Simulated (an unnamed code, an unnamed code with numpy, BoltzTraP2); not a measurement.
# Band extrema and thermoelectric coefficients of NaTlF2 (invented, alpha-NaFeO2 type), part 3 of 3

Aim: where do the bands of NaTlF2 (invented, alpha-NaFeO2 type) have their extrema, how heavy are electrons and holes, and what Seebeck coefficient follows?

unnamed code; DFT PBE, scalar-relativistic, plane waves, PAW.

So far. Step 9 (Effective masses): The refined gap is 2.809 eV, 204 meV under the value on the ground-state mesh, which misses an extremum. Spin–orbit coupling is left out, and with these heavy atoms it can move the edges and change the masses. Step 10 (Boltzmann transport at constant relaxation time): The thermal density-of-states mass of electrons, 1.5 mₑ, agrees with 1.5 mₑ from the curvature and the valley count.

## (11) BoltzTraP2

BoltzTraP2 reads the same dense bands, as an independent check.

This step: DFT PBE, scalar-relativistic, plane waves, PAW; rigid bands, constant relaxation time (BoltzTraP2 26.3.1).

Launch:

```
$ btp2 -vv -n 2 interpolate -m 5 -e -0.12 -E 0.12 boltztrap.boltztrap
$ btp2 -vv -n 2 integrate interpolation.bt2 200:900:200
```

The job ended after 6.5 s (2 threads of Arm Neoverse V2, shared host; peak memory 0.69 GiB).

Resolved: 1.6 or more steps of the interpolation mesh to the thermal or Fermi wavevector, and some 400 points in the thermal shell; interpolated between the rows of .condtens and .halltens to the stated doping; y agrees with x. Transport, by row, the first 40 of 48 rows:

```
T (K)  doping (cm^-3, + holes)  mu - E_VBM (eV)  S x (uV/K)  S z (uV/K)  sigma/tau x (1/(Ω m s))  sigma/tau z (1/(Ω m s))  kappa_e/tau x (W/(m K s))  kappa_e/tau z (W/(m K s))  R_H xyz, B along z (cm³/C)  resolved by the mesh
  200                 -1.00e21            3.013       -44.6          -3                  7.57e19                  5.30e18                    3.30e14                    2.37e13                    -0.00421                   yes
  200                 -3.00e20             2.91       -80.1       -58.5                  2.15e19                  2.93e18                    1.04e14                    1.24e13                     -0.0151                    no
  200                 -1.00e20            2.856      -130.1      -116.7                  7.28e18                  1.15e18                    3.24e13                    4.48e12                     -0.0478                    no
  200                 -3.00e19            2.821      -210.6        -202                  2.22e18                  3.64e17                    9.20e12                    1.34e12                      -0.167                    no
  200                 -1.00e19            2.797      -297.4      -289.9                  7.43e17                  1.23e17                    3.02e12                    4.44e11                      -0.516                    no
  200                 -1.00e18            2.755      -490.9      -485.2                  7.46e16                  1.23e16                    3.03e11                    4.40e10                       -5.22                    no
  200                  1.00e18            0.107       707.3         718                  1.27e16                  5.30e15                    3.70e10                    1.77e10                        5.49                   yes
  200                  1.00e19           0.0672         509       519.7                  1.27e17                  5.30e16                    3.72e11                    1.78e11                       0.549                   yes
  200                  3.00e19           0.0479       414.4       425.2                  3.81e17                  1.59e17                    1.12e12                    5.35e11                       0.183                   yes
  200                  1.00e20           0.0259         311       322.1                  1.27e18                  5.30e17                    3.78e12                    1.81e12                      0.0546                   yes
  200                  3.00e20           0.0035       217.4       229.2                  3.76e18                  1.60e18                    1.17e13                    5.66e12                       0.018                   yes
  200                  1.00e21          -0.0303       119.2       133.5                  1.21e19                  5.39e18                    4.30e13                    2.14e13                     0.00517                   yes
  400                 -1.00e21            3.009       -77.3         -17                  7.34e19                  4.90e18                    6.35e14                    3.59e13                    -0.00434                   yes
  400                 -3.00e20            2.898      -141.4       -98.3                  2.19e19                  2.56e18                    1.91e14                    1.57e13                     -0.0148                   yes
  400                 -1.00e20            2.835      -215.2      -180.5                  7.29e18                  9.92e17                    6.23e13                    5.83e12                     -0.0461                   yes
  400                 -3.00e19            2.783      -309.4      -278.4                  2.20e18                  3.13e17                    1.85e13                    1.80e12                      -0.157                   yes
  400                 -1.00e19            2.742      -401.1      -371.2                  7.33e17                  1.06e17                    6.12e12                    6.04e11                      -0.475                   yes
  400                 -1.00e18            2.662        -598      -568.8                  7.33e16                  1.07e16                    6.10e11                    6.06e10                       -4.76                   yes
  400                  1.00e18           0.2409       769.4       788.5                  1.15e16                  5.42e15                    6.06e10                    3.28e10                        4.99                   yes
  400                  1.00e19           0.1614       571.1       590.1                  1.15e17                  5.42e16                    6.08e11                    3.29e11                       0.499                   yes
  400                  3.00e19           0.1232       476.4       495.5                  3.44e17                  1.63e17                    1.83e12                    9.88e11                       0.166                   yes
  400                  1.00e20           0.0807       372.8       391.9                  1.14e18                  5.42e17                    6.11e12                    3.31e12                      0.0496                   yes
  400                  3.00e20           0.0399       278.5       297.8                  3.40e18                  1.63e18                    1.85e13                    1.00e13                      0.0163                   yes
  400                  1.00e21          -0.0123       176.6       196.3                  1.09e19                  5.47e18                    6.37e13                    3.45e13                     0.00467                   yes
  600                 -1.00e21            3.001      -105.4       -33.7                  7.28e19                  4.41e18                    8.79e14                    4.01e13                    -0.00435                   yes
  600                 -3.00e20            2.878      -186.1      -126.2                  2.19e19                  2.15e18                    2.63e14                    1.56e13                     -0.0148                   yes
  600                 -1.00e20            2.801      -269.7        -216                  7.30e18                  8.24e17                    8.74e13                    5.66e12                      -0.045                   yes
  600                 -3.00e19            2.731      -368.8      -317.6                  2.19e18                  2.59e17                    2.62e13                    1.75e12                      -0.152                   yes
  600                 -1.00e19            2.672        -462      -411.6                  7.30e17                  8.77e16                    8.72e12                    5.88e11                      -0.456                   yes
  600                 -1.00e18            2.552      -659.7      -609.7                  7.30e16                  8.82e15                    8.69e11                    5.90e10                       -4.57                   yes
  600                  1.00e18           0.3858       802.1         819                  1.03e16                  5.30e15                    6.99e10                    3.71e10                        4.55                   yes
  600                  1.00e19           0.2666       603.7       620.7                  1.03e17                  5.30e16                    7.00e11                    3.73e11                       0.455                   yes
  600                  3.00e19           0.2096         509         526                  3.09e17                  1.59e17                    2.10e12                    1.12e12                       0.151                   yes
  600                  1.00e20           0.1464       405.3       422.2                  1.02e18                  5.30e17                    7.02e12                    3.74e12                      0.0453                   yes
  600                  3.00e20           0.0869       310.7       327.4                  3.05e18                  1.59e18                    2.11e13                    1.12e13                      0.0149                   yes
  600                  1.00e21           0.0151       207.2       223.1                  9.82e18                  5.27e18                    7.08e13                    3.76e13                     0.00425                   yes
  800                 -1.00e21             2.99      -128.1       -49.6                  7.23e19                  3.94e18                    1.09e15                    4.14e13                    -0.00434                   yes
  800                 -3.00e20            2.852      -217.7      -147.4                  2.18e19                  1.81e18                    3.23e14                    1.48e13                     -0.0147                   yes
  800                 -1.00e20             2.76      -306.2        -240                  7.28e18                  6.83e17                    1.08e14                    5.25e12                     -0.0444                   yes
  800                 -3.00e19             2.67      -407.4      -342.9                  2.18e18                  2.14e17                    3.23e13                    1.61e12                      -0.149                   yes
```

Where its mesh resolves the carriers it lies within 1 µV/K of the own sums, in the mean over directions.

## (12) Transport again, with the gap or the interpolation changed

Another number of star functions tests whether the interpolation has settled.

This step: DFT PBE, scalar-relativistic, plane waves, PAW (unnamed code with numpy post-processing).

Mean of the diagonal. Table of Seebeck coefficient by n-type doping:

```
n-type doping (cm^-3)  300 K (μV/K)  600 K (μV/K)  900 K (μV/K)
               1.0e17          -745          -841          -890
               1.0e18          -547          -643          -691
               3.0e18          -453          -548          -597
               1.0e19          -351          -445          -493
               3.0e19          -260          -352          -399
               1.0e20          -170          -252          -297
               3.0e20          -101          -166          -206
               1.0e21         -43.8         -81.5          -111
```

Mean of the diagonal. Seebeck coefficient against p-type doping:

```
p-type doping (cm^-3)  300 K (μV/K)  600 K (μV/K)  900 K (μV/K)
               1.0e17           948          1006          1031
               1.0e18           750           808           833
               3.0e18           655           713           738
               1.0e19           552           609           634
               3.0e19           457           515           540
               1.0e20           353           411           436
               3.0e20           259           316           341
               1.0e21           159           213           236
```

Settings: bands on 18×18×18 points, 7667 star functions (12 a point), sums on 120×120×120; no shift of the gap.

For p-type 1e18 cm⁻³ at 900 K the Seebeck coefficient goes from 833 to 833 µV/K.

## (13) What came out

| Quantity | Value |
| --- | --- |
| gap | 2.809 eV, indirect |
| valence-band maximum | k = (0.11, 0.46, -0.17) |
| conduction-band minimum | F |
| electron masses (mₑ) | 0.234, 0.764, 2.06 |
| electron valleys | 3 |
| hole masses (mₑ) | 1.33, 2.52, 32 |
| hole valleys | 12 |
| Seebeck coefficient at 300 K, n-type 1e19 cm⁻³ (x, y, z) | -357, -357, -339 µV/K |
| Seebeck coefficient at 300 K, p-type 1e19 cm⁻³ (x, y, z) | 546, 546, 562 µV/K |

NaTlF2 (invented, alpha-NaFeO2 type) has an indirect gap of 2.81 eV at this level, from k = (0.11, 0.46, -0.17) to F, with conductivity masses of 0.49 mₑ (from the curvature) for electrons and 2.5 mₑ for holes. The conduction valley is strongly anisotropic: its heaviest mass is 8.8 times its lightest. At 1e20 cm⁻³ and 300 K the power factor over τ is larger for electrons, by a factor of 1.3; equal relaxation times are assumed, which favours heavy bands. BoltzTraP2 and the finer own interpolation differ by 0 µV/K in the median over 12 shared points, 0 at most. Between 1e17 and 1e18 cm⁻³ the Seebeck coefficient of holes falls by 198 µV/K, the (k/e) ln 10 = 198 µV/K a decade of a non-degenerate gas. At 300 K and 1e18 cm⁻³ the holes give a Lorenz number of 1.44e-8 V²/K², against 1.86e-8 for one parabolic band: bands that are flat along one direction or narrow against kT pull it down (1.49e-8 in two dimensions). Semilocal functionals usually give gaps that are too small, and light masses that are too light along with them. Spin–orbit coupling is left out, which can shift and split bands of the heavier elements. The structure was built on a prototype and is not known to exist; its stability against other structures was not tested. A valley off the symmetry points is so flat that its masses mean little at room temperature. Heavy hole masses rest on level differences of a few meV, which the changing plane-wave count disturbs at this cutoff; they can be off by a quarter.

[Launcher and loader lines and one remark on files are left out of these logs.]

[Logs are printed without paths, hosts, clocks, repeated set-up lines and the standing remarks that a program may print on its own settings, such as how far it seeks lower states.]

[Hosts, paths, dates, database ids (printed as entryN), source tags and the programs' standing remarks are cut or masked in the printed files.]
